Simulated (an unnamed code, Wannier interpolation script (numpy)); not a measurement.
**honeycomb Sn sheet capped with F on both sides: spin Hall conductivity from Wannier functions**

Aim: the intrinsic spin Hall conductivity of honeycomb Sn sheet capped with F on both sides and its change with filling.

Program: the unnamed code. Level of theory: PBE, plane waves, spinors with spin–orbit coupling; Wannier interpolation. Results are calculated unless marked as measured.

**1. The structure**

The cell holds 4 atoms: 2 Sn and 2 F. Cell: a = 5.021 Å, b = 5.021 Å, c = 17.420 Å, α = 90.0°, β = 90.0°, γ = 120.0°. own sheet built from covalent radii, 13 A of vacuum; start for a relaxation. Vacuum lies along c.

 

**2. Coarse relaxation**

The built sheet is only a guess, so atoms and in-plane cell are relaxed first, cheaply: no spin–orbit coupling and a coarse mesh. The height of the cell is held.

The input, input.yaml:

```yaml
crystal:
  lattice:
    - [5.020776, 0.0, 0.0]
    - [-2.510388, 4.348119, 0.0]
    - [0.0, 0.0, 17.42]
  atoms:
    - { symbol: Sn, position: [0.33333333, 0.66666667, 0.51435132] }
    - { symbol: Sn, position: [0.66666667, 0.33333333, 0.48564868] }
    - { symbol: F, position: [0.33333333, 0.66666667, 0.62686567] }
    - { symbol: F, position: [0.66666667, 0.33333333, 0.37313433] }
kpoints:
  mp_grid: { grid: [4, 4, 1] }
scf:
  occupations: { method: fermi_dirac, width: 0.05 }
  max_iter: 100
hamiltonian:
  xc: pbe
relax:
  adjacent_minimum: "off"
  f_tol: 0.05
  max_steps: 40
  cell: { fix: [c, alpha, beta] }
```

On the command line:

```sh
> dft run input.yaml --threads 4 --pin off --max-ram 10240MiB --backend cpu --events-out ev --progress --plain --runs-dir out
```

Numbers of over 12 decimals in the logs are rounded to 6 here.

The program printed:

```text
Engine: dft, aarch64-unknown-linux-gnu
Pseudopotentials: kind: paw
Pseudopotential: Sn, paw, valence charge 14, recommended cutoff 420 eV (normal), Sn.paw
Pseudopotential: F, paw, valence charge 7, recommended cutoff 420 eV (normal), F.paw
Functional definition: PBE
  parameter kappa = 0.804
  parameter beta = 0.066725
  exchange = pbe_x(kappa = kappa, mu = beta*pi^2/3)
[...]
cell:  # Å, volume = 385.6396 Å³
    - [5.055935, 0.0, 0]
    - [-2.527967, 4.378568, 0]
    - [0, 0, 17.42]
  atoms:
    - { symbol: Sn, position: [0.333333, 0.666667, 0.514514] }
    - { symbol: Sn, position: [0.666667, 0.333333, 0.485486] }
    - { symbol: F, position: [0.333333, 0.666667, 0.627280] }
    - { symbol: F, position: [0.666667, 0.333333, 0.372720] }
[key lines of the parts left out:]
SCF converged after 6 iterations
Free energy (F): -13664.939563 eV
Fermi energy:    -3.774630 eV
P = ⅓ Tr σ = 0.0206 GPa (0.206 kbar)
```

The job ended after 3.3 s (4 threads of Arm Neoverse V2, shared host; peak memory 0.56 GiB; 11 s of CPU time).

The steps of the relaxation:

| step | energy less that of the first step (eV) | largest force component (eV/Å) | pressure (GPa) | volume (Å³) |
| --- | --- | --- | --- | --- |
| 1 | 0.0000 | 0.0956 | 0.16 | 380.29 |
| 2 | 0.0071 | 0.1411 | -0.05 | 384.46 |
| 3 | -0.0010 | 0.0463 | 0.05 | 383.86 |
| 4 | -0.0006 | 0.0157 | 0.01 | 385.64 |
| 5* | -0.0035 | 0.0155 | 0.02 | 385.64 |

Relaxation steps marked * repeat the geometry before them on a plane-wave basis chosen anew for their cell, so energy and pressure can jump there. Relaxation step 2 was tried and not accepted.

Forces are held to the 12 operations that the run works with; a distortion that breaks them can't arise in this run.

| cell as run | before | after | change |
| --- | --- | --- | --- |
| a (Å) | 5.021 | 5.056 | +0.7 % |
| b (Å) | 5.021 | 5.056 | +0.7 % |

Final coordinates:

```xyz
4
Lattice="5.0559 0.0000 0.0000 -2.5280 4.3786 0.0000 0.0000 0.0000 17.4200" Properties=species:S:1:pos:R:3
Sn    0.0000    2.9190    8.9628
Sn    2.5280    1.4595    8.4572
F     0.0000    2.9190   10.9272
F     2.5280    1.4595    6.4928
```

**3. Relaxation**

A finer mesh and a tighter force limit carry the relaxation on; a new start also renews the basis for the changed cell.

The input, input.yaml:

```yaml
crystal:
  lattice:
    - [5.0559345682, 0.0, 0.0]
    - [-2.5279672841, 4.3785677759, 0.0]
    - [0.0, 0.0, 17.42]
  atoms:
    - { symbol: Sn, position: [0.3333333333, 0.6666666667, 0.5145136286] }
    - { symbol: Sn, position: [0.6666666667, 0.3333333333, 0.4854863714] }
    - { symbol: F, position: [0.3333333333, 0.6666666667, 0.6272799937] }
    - { symbol: F, position: [0.6666666667, 0.3333333333, 0.3727200063] }
kpoints:
  mp_grid: { grid: [6, 6, 1] }
scf:
  occupations: { method: fermi_dirac, width: 0.05 }
  max_iter: 100
hamiltonian:
  xc: pbe
relax:
  adjacent_minimum: "off"
  f_tol: 0.01
  max_steps: 60
  cell: { fix: [c, alpha, beta] }
```

The program printed:

```text
[...]
Crystal: 4 atoms, lattice volume = 385.640 Å³
Basis set: ecut = 420 eV, 7613 PW (Γ), exchange–correlation on 72×72×240 points (8 copies of the dense FFT grid, shifted against one another)
Bands: 26, of which v1, the nominal top of the filled ones, is band 21 counted from 1 (20 counted from 0)
Symmetry: 12 space group operations
[...]
k-points: 7 of 36
[...]
--- Relaxed structure (3 steps of the walk, 2 accepted, 1 SCFs on fresh bases) ---
[...]
cell:  # Å, volume = 383.2730 Å³
    - [5.040396, 0, 0]
    - [-2.520198, 4.365111, 0]
    - [0, 0, 17.42]
  atoms:
    - { symbol: Sn, position: [0.333333, 0.666667, 0.514968] }
    - { symbol: Sn, position: [0.666667, 0.333333, 0.485032] }
    - { symbol: F, position: [0.333333, 0.666667, 0.627698] }
    - { symbol: F, position: [0.666667, 0.333333, 0.372302] }
[key lines of the parts left out:]
SCF converged after 6 iterations
Free energy (F): -13664.987903 eV
Fermi energy:    -3.768244 eV
P = ⅓ Tr σ = -0.0204 GPa (-0.204 kbar)
```

It took 3.6 s on 4 threads; peak memory 0.66 GiB; 13 s of CPU time.

Step by step:

```
step  energy less that of the first step (eV)  largest force component (eV/Å)  pressure (GPa)  volume (Å³)
   1                                   0.0000                          0.0195           -0.04       385.64
   2                                   0.0011                          0.0683           -0.07       383.18
   3                                  -0.0019                          0.0034           -0.02       383.27
  4*                                  -0.0009                          0.0034           -0.02       383.27
```

Relaxation steps marked * repeat the geometry before them on a plane-wave basis chosen anew for their cell, so energy and pressure can jump there. Relaxation step 2 was tried and not accepted.

The run keeps the 12 symmetry operations that it works with, so distortions that break them were not tested.

```
cell as run  before  after  change
      a (Å)   5.056  5.040  -0.3 %
      b (Å)   5.056  5.040  -0.3 %
```

**4. SCF on spinors**

Without spin–orbit coupling the spin Hall conductivity of a non-magnetic crystal vanishes, so the run uses two-component states. It also sets the energy scale for the windows of the Wannier step. A path through the zone is solved too, as a test for the model.

The input, input.yaml:

```yaml
crystal:
  lattice:
    - [5.0403964984, 0.0, 0.0]
    - [-2.5201982492, 4.3651114128, 0.0]
    - [0.0, 0.0, 17.42]
  atoms:
    - { symbol: Sn, position: [0.3333333333, 0.6666666667, 0.5149680962] }
    - { symbol: Sn, position: [0.6666666667, 0.3333333333, 0.4850319038] }
    - { symbol: F, position: [0.3333333333, 0.6666666667, 0.6276980116] }
    - { symbol: F, position: [0.6666666667, 0.3333333333, 0.3723019884] }
kpoints:
  mp_grid: { grid: [5, 5, 1] }
  band_path:
    path:
      - [0.0, 0.0, 0.0]
      - [0.5, 0.0, 0.0]
      - [0.3333333333, 0.3333333333, 0.0]
      - [0.0, 0.0, 0.0]
    npoints: 15
scf:
  occupations: { method: fermi_dirac, width: 0.05 }
  n_extra_bands: 12
  max_iter: 120
hamiltonian:
  xc: pbe
magnetization:
  noncollinear: true
  spin_orbit: true
output:
  write_bands: true
  eigenvalues: true
checkpoint:
  write: ck
basis:
  ecutwfc: "51.4 Ry"
```

The program printed:

```text
[...]
non-collinear run that drives no moment, with spin-orbit: no starting moment large enough to seed its density (crystal.atoms[].spin), no starting occupations that ask for one, no magnetisation constraint and no magnetic field, so the semilocal B_xc is pinned to zero
Crystal: 4 atoms, lattice volume = 383.273 Å³
Basis set: ecut = 699.332627 eV, 16071 PW (Γ)
Bands: 54, of which v1, the nominal top of the filled ones, is band 42 counted from 1 (41 counted from 0)
Symmetry: 12 space group operations + 12 with time reversal
[...]
k-points: 5 of 25
Projection manifold: j_resolved (fully-relativistic pseudo-atomic orbitals)
[...]
SCF iter   1: F=—  HF=-13671.703203 eV  |F-HF|=—  |Δ(HF+E_count)|=         —  Δρ=4.29e-2  dr2=7.97e0  dr2_m=0.00e0 (ungated)  ethr=3.10e-3  |M|=0.00e0 ∫|m|=0.00e0 μB  |m|>n=0.0e0 m-floor=0.0e0 τ_xc=0.0e0  β_m=0.30  ⟨swp⟩=11.2  Hψ=910  notcnv=0  defer=2
[...]
spin=Noncollinear: Resta preconditioning applied to the charge; magnetization (m_x, m_y, m_z) channels mix plain (no charge-response kernel on spin).
SCF iter   2: F=—  HF=-13669.495779 eV  |F-HF|=—  |Δ(HF+E_count)|=    2.21e0  Δρ=1.41e-2  dr2=7.93e-1  dr2_m=0.00e0 (ungated)  ethr=3.10e-3  |M|=0.00e0 ∫|m|=0.00e0 μB  |m|>n=0.0e0 m-floor=0.0e0 τ_xc=0.0e0  β_m=0.34  ⟨swp⟩=3.0  Hψ=296  notcnv=0  defer=26
[...]
SCF iter   8: F=-13669.291026 eV  HF=-13669.291026 eV  |F-HF|=2.34e-9  |Δ(HF+E_count)|=   6.24e-7  Δρ=3.42e-6  dr2=1.78e-8  dr2_m=0.00e0 (ungated)  ethr=2.38e-10  |M|=0.00e0 ∫|m|=0.00e0 μB  |m|>n=0.0e0 m-floor=0.0e0 τ_xc=0.0e0  ⟨swp⟩=14.8  Hψ=776  notcnv=0
SCF 1 converged in 8 iterations: F = -13669.291026 eV  dr2 = 1.78e-8
[...]
NSCF: frozen V_eff on 46 k-points
SCF converged after 8 iterations
Magnetization: |M| = 0.0000 μB,  M = (+0.0000, +0.0000, +0.0000) μB
Absolute magnetization: 0.0000 μB (∫|m|)
  site 0: m = (+0.0000, +0.0000, +0.0000) μB, |m| = 0.0000 μB  (R = 0.81 Å)
  site 1: m = (+0.0000, +0.0000, +0.0000) μB, |m| = 0.0000 μB  (R = 0.81 Å)
  site 2: m = (+0.0000, +0.0000, +0.0000) μB, |m| = 0.0000 μB  (R = 0.81 Å)
  site 3: m = (+0.0000, +0.0000, +0.0000) μB, |m| = 0.0000 μB  (R = 0.81 Å)
Free energy (F): -13669.291026 eV
[...]
Internal energy: -13669.289998 eV  (E = F + TS)
E sigma→0 (E₀):  -13669.290512 eV
Entropy (-TS):   -0.001028 eV (-0.257 meV/atom)
Fermi energy:    -3.769525 eV
[...]
--- Band table (eV; the first three rows and the last of 5) ---
  k-point 0: bands = [... 38 lower, -4.6536, -4.6536, -3.9592, -3.9592, -3.5879, -3.5879, -1.8684, -1.8684, ... 8 higher]
  k-point 1: bands = [... 38 lower, -5.8798, -5.8798, -4.1383, -4.1383, -2.6433, -2.6433, -1.5604, -1.5604, ... 8 higher]
  k-point 2: bands = [... 38 lower, -6.5599, -6.5599, -4.5309, -4.5309, -2.5159, -2.5159, -0.8447, -0.8447, ... 8 higher]
  k-point 4: bands = [... 38 lower, -6.6935, -6.6935, -5.1143, -5.1143, -1.1721, -1.1721, -0.3213, -0.3213, ... 8 higher]
```

Run time: 65 s. Hardware: 4 threads; peak memory 3.3 GiB.

In the SCF lines HF is the Harris–Foulkes energy and dr2 the Hartree energy of the density residual, in eV; the loop may stop once dr2 is under the threshold and the program's other checks hold. Hψ counts applications of the Hamiltonian.

Read from the output:

* Fermi energy: -3.770 eV
* gap, the smaller of mesh and path: 0.297 eV

The run, held to time reversal, converged; its Fermi energy lies at -3.77 eV on this program's zero.

**5. Topological invariants**

The run restarts from the converged density, follows the filled states over planes of the zone, and reads parities where the symmetry of the state allows it.

input.yaml, the sections that differ from step 4:

```yaml
kpoints:
  mp_grid: { grid: [5, 5, 1] }
checkpoint:
  read: ck
output:
  topological_invariants: true
# crystal, scf, hamiltonian, magnetization, basis: as in step 4
```

The program printed:

```text
[...]
Crystal: 4 atoms, lattice volume = 383.273 Å³
Basis set: ecut = 699.332627 eV, 16071 PW (Γ)
Bands: 54, of which v1, the nominal top of the filled ones, is band 42 counted from 1 (41 counted from 0)
Symmetry: 12 space group operations + 12 with time reversal
[...]
k-points: 5 of 25
[...]
--- Topological invariants of the lowest 42 bands, as many as the electrons (of this functional, at the state reached) ---
  two sampled axes: the sheet's index is ν = 1
  bands 42 and 43 are separated throughout the plane, as estimated from the states at the SCF's k-points
  smallest direct gap kept (no minimum is searched for): 0.3653 eV, known to 4.5e-4 eV, at k = (0.0250, 0.9750, 0.0000) in reciprocal vectors
  plane       ν
  k3 = 0      1
[key lines of the parts left out:]
Converged-ψ floor refinement (derivative, response, wavefunction or occupation consumer): ⟨swp⟩=7.2  Hψ=1247  notcnv=0
SCF converged after 2 iterations
Magnetization: |M| = 0.0000 μB,  M = (+0.0000, +0.0000, +0.0000) μB
Free energy (F): -13669.291026 eV
Fermi energy:    -3.769495 eV
```

Run time: 52 s. Hardware: 4 threads; peak memory 2.5 GiB.

Planes of the zone:

```csv
normal,place,result
b3,centre,ν = 1
```

Odd-parity filled bands at the time-reversal-invariant points:

| k | odd bands |
| --- | --- |
| (0.0, 0.0, 0.0) | 20 |
| (0.0, 0.5, 0.0) | 22 |
| (0.5, 0.0, 0.0) | 22 |
| (0.5, 0.5, 0.0) | 22 |

The Z₂ index is 1: the filled bands are those of a quantum spin Hall system, with protected edge states across the direct gap.

**6. The Wannier set**

The dense sums are done on a tight-binding model made from this coarse mesh. The frozen window covers the Fermi energy, where the model has to be best; the outer window reaches high to give the trial orbitals states to project on.

Trial orbitals: Sn 5s, Sn 5p, Sn 4d, F 2s and F 2p (52 spinor functions). The windows are counted from -3.74 eV, midway between the highest filled and the lowest empty state of the run before: outer to 11.8 eV above it, frozen to 3.1 eV.

input.yaml, as its differences from that of step 5:

```diff
@@ -26,2 +26,11 @@
 output:
-  topological_invariants: true
+  wannier:
+    kmesh: [3, 3, 1]
+    projections:
+      - { species: Sn, l: s, shell: 5 }
+      - { species: Sn, l: p, shell: 5 }
+      - { species: Sn, l: d, shell: 4 }
+      - { species: F, l: s, shell: 2 }
+      - { species: F, l: p, shell: 2 }
+    seedname: w
+    disentanglement: { window: [-27.7, 8.09], frozen_window: [-27.7, -0.59] }
```

The program printed:

```text
[...]
Crystal: 4 atoms, lattice volume = 383.273 Å³
Basis set: ecut = 699.332627 eV, 16071 PW (Γ)
Bands: 54, of which v1, the nominal top of the filled ones, is band 42 counted from 1 (41 counted from 0)
Symmetry: 12 space group operations + 12 with time reversal
[...]
k-points: 5 of 25
Projection manifold: j_resolved (fully-relativistic pseudo-atomic orbitals)
[...]
SCF iter   2: F=-13669.291026 eV  HF=-13669.291026 eV  |F-HF|=3.63e-9  |Δ(HF+E_count)|=  4.91e-10  Δρ=1.65e-6  dr2=5.25e-9  dr2_m=0.00e0 (ungated)  ethr=4.11e-11  |M|=0.00e0 ∫|m|=0.00e0 μB  |m|>n=0.0e0 m-floor=0.0e0 τ_xc=0.0e0  ⟨swp⟩=9.2  Hψ=515  notcnv=0
SCF 1 converged in 2 iterations: F = -13669.291026 eV  dr2 = 5.25e-9
[...]
the Wannier pass solved 5 of the 9 points of its mesh, and has the states at the others by symmetry: states obtained by the crystal's operations at points that were solved too leave a residual of 2.35e-13 eV (read by the count's bands and the next), within 1.11e-5 eV
[...]
SCF converged after 2 iterations
Magnetization: |M| = 0.0000 μB,  M = (+0.0000, +0.0000, +0.0000) μB
Absolute magnetization: 0.0000 μB (∫|m|)
  site 0: m = (+0.0000, +0.0000, +0.0000) μB, |m| = 0.0000 μB  (R = 0.81 Å)
  site 1: m = (+0.0000, +0.0000, +0.0000) μB, |m| = 0.0000 μB  (R = 0.81 Å)
  site 2: m = (+0.0000, +0.0000, +0.0000) μB, |m| = 0.0000 μB  (R = 0.81 Å)
  site 3: m = (+0.0000, +0.0000, +0.0000) μB, |m| = 0.0000 μB  (R = 0.81 Å)
Free energy (F): -13669.291026 eV
[...]
Internal energy: -13669.289998 eV  (E = F + TS)
E sigma→0 (E₀):  -13669.290512 eV
Entropy (-TS):   -0.001028 eV (-0.257 meV/atom)
Fermi energy:    -3.769495 eV
[...]
--- Band table (eV; the first three rows and the last of 5) ---
  k-point 0: bands = [... 38 lower, -4.6536, -4.6536, -3.9592, -3.9592, -3.5879, -3.5879, -1.8684, -1.8684, ... 8 higher]
  k-point 1: bands = [... 38 lower, -5.8798, -5.8798, -4.1383, -4.1383, -2.6433, -2.6433, -1.5604, -1.5604, ... 8 higher]
  k-point 2: bands = [... 38 lower, -6.5598, -6.5598, -4.5308, -4.5308, -2.5158, -2.5158, -0.8446, -0.8446, ... 8 higher]
  k-point 4: bands = [... 38 lower, -6.6935, -6.6935, -5.1143, -5.1143, -1.1721, -1.1721, -0.3213, -0.3213, ... 8 higher]
```

Run time: 59 s. Hardware: 4 threads; peak memory 3.3 GiB; 3.8 min of CPU time.

The run wrote the overlaps, projections and energies for the next step.

**7. Berry-phase sums**

Now the model is summed over the zone. Several meshes show the convergence; the finer ones use the symmetry of the state to skip equivalent points.

A script picks the subspace from the projections, lowers the spread by a short descent, and takes spin and orbital operators from the orthonormalised projections. Pairs of states closer than 0.02 eV are damped in the spin and orbital sums (the key broadening serves the optics alone). Meshes are rounded to multiples of the Wannier mesh, and the results are averaged over the point group, which imposes its zeros and equalities. The tops of the windows are set anew from the energies on the Wannier mesh. The cell holds 17.4 Å along the normal, vacuum included. Logs give S/cm of that cell; tables and results give the sheet's conductance, and components with a current or field along the normal have no meaning.

The input, berry.in:

```
seed = w
model = projections
fermi_energy = -3.73603
temperature = 100
threads = 4
meshes = 36 36 1  81 81 1  120 120 1
reduce_mesh = true
outer_window = -27.7 8.07
frozen_window = -27.7 -0.59
subspace_iterations = 15
spread_steps = 150
start = atomic
broadening = 0.05
bands_file = bands.tsv
path = 0 0 0  0.5 -0 0  0.33333333 0.33333333 0  0 0 0
check_window = 1.65
```

On the command line:

```sh
> python berry.py berry.in
```

The program printed:

```text
Wannier interpolation of Berry-phase quantities

 bands 86, functions 52, k-points 9 (3 3 1), neighbours 8
 states in the outer window: 74 to 84; frozen: 42 to 46
 subspace: Omega_I = 37.1528 A^2 after 15 iterations; least singular value of the projections 4.31e-01; spread descent 150 steps; share on the trial orbitals 0.9931
 total spread 43.0803 A^2
   n      centre (A)                     spread (A^2)
   1   -0.7550    3.3433    9.1278     1.6371
   2   -0.7548    3.3433    9.1273     1.6360
   3    3.2749    1.0213    8.2923     1.6350
   4    3.2752    1.0219    8.2923     1.6370
   5   -0.0002    2.9107    8.1095     1.9111
   6   -0.0001    2.9105    8.1094     1.9108
[...]
sums are averaged over 24 operations of the point group (12 with time reversal)

 bands on the path within 1.65 eV of the Fermi level: miss against the run's own, r.m.s. 64.0 meV, largest 201 meV (322 levels)
 model ready after 5 s

 anomalous Hall conductivity at the Fermi level (S/cm)
   mesh            T = 0: yz          zx          xy    |  T: yz          zx          xy       seconds   points summed
   36   36    1          0.0         0.0         0.0  |         0.0         0.0         0.0       2.0      1296
   81   81    1          0.0         0.0         0.0  |         0.0         0.0         0.0       1.1       675
  120  120    1          0.0         0.0         0.0  |         0.0         0.0         0.0       2.1      1386
 mesh 36 36 1: spin Hall z:xy x:yz y:zx     222.5       0.5       1.8; orbital    -388.4     -13.4     -98.7; Nernst   0.000   0.000   0.000
 mesh 81 81 1: spin Hall z:xy x:yz y:zx     224.5       0.5       1.8; orbital    -397.4     -13.4     -99.8; Nernst   0.000   0.000   0.000
 mesh 120 120 1: spin Hall z:xy x:yz y:zx     224.6       0.5       1.8; orbital    -397.4     -13.4     -99.8; Nernst   0.000   0.000   0.000
 largest part removed by the averaging on the shifted mesh 36 36 1 (noise of model and mesh): ahc 0, shc 0, ohc 12

 at the Fermi level, T = 100 K: states below 42.000, density of states 0.000 /eV a cell
[...]
plasma energies xx yy zz (eV):    0.000    0.000    0.000
[...]
spin Hall conductivity ((hbar/e) S/cm); rows current, columns field
   x        -8.8        0.0        0.0
             0.0        8.8        0.5
             0.0       -1.8        0.0
   y         0.0        8.8       -0.5
             8.8        0.0        0.0
             1.8        0.0        0.0
   z         0.0      224.6        0.0
          -224.6        0.0        0.0
             0.0        0.0        0.0
 orbital (atom-centred) Hall conductivity ((hbar/e) S/cm); rows current, columns field
   x       -62.9        0.0        0.0
             0.0       62.9      -13.4
             0.0       99.8        0.0
   y         0.0       62.9       13.4
            62.9        0.0        0.0
           -99.8        0.0        0.0
   z         0.0     -397.4        0.0
           397.4        0.0        0.0
             0.0        0.0        0.0
[...]
done after 10 s
```

Wall time 10 s (4 threads); peak memory 0.14 GiB.

The model misses the run's bands near the Fermi energy by more than 50 meV r.m.s. or 400 meV, so its sums are not taken as properties.

Read from the output:

```yaml
least_singular_value_of_the_projections: 0.4311
miss_along_the_path_near_the_fermi_energy_r_m_s: 0.06403 eV
miss_along_the_path_near_the_fermi_energy_largest: 0.2014 eV
```

(Continued in part 2 of 2.)

[Logs and program files are shortened in this print: banners, set-up blocks, solver, clock and traceback lines can be left out without a mark of their own.]

[Logs are printed without paths, hosts, clocks, repeated set-up lines and the standing remarks that a program may print on its own settings, such as how far it seeks lower states.]

[Hosts, paths, dates, database ids (printed as entryN), source tags and the programs' standing remarks are cut or masked in the printed files.]

[Where a cell is said to come from a database of computed structures, the database is the Materials Project.]

[Lattice constants of own cells that a recipe calls measured were typed without a cited source.]
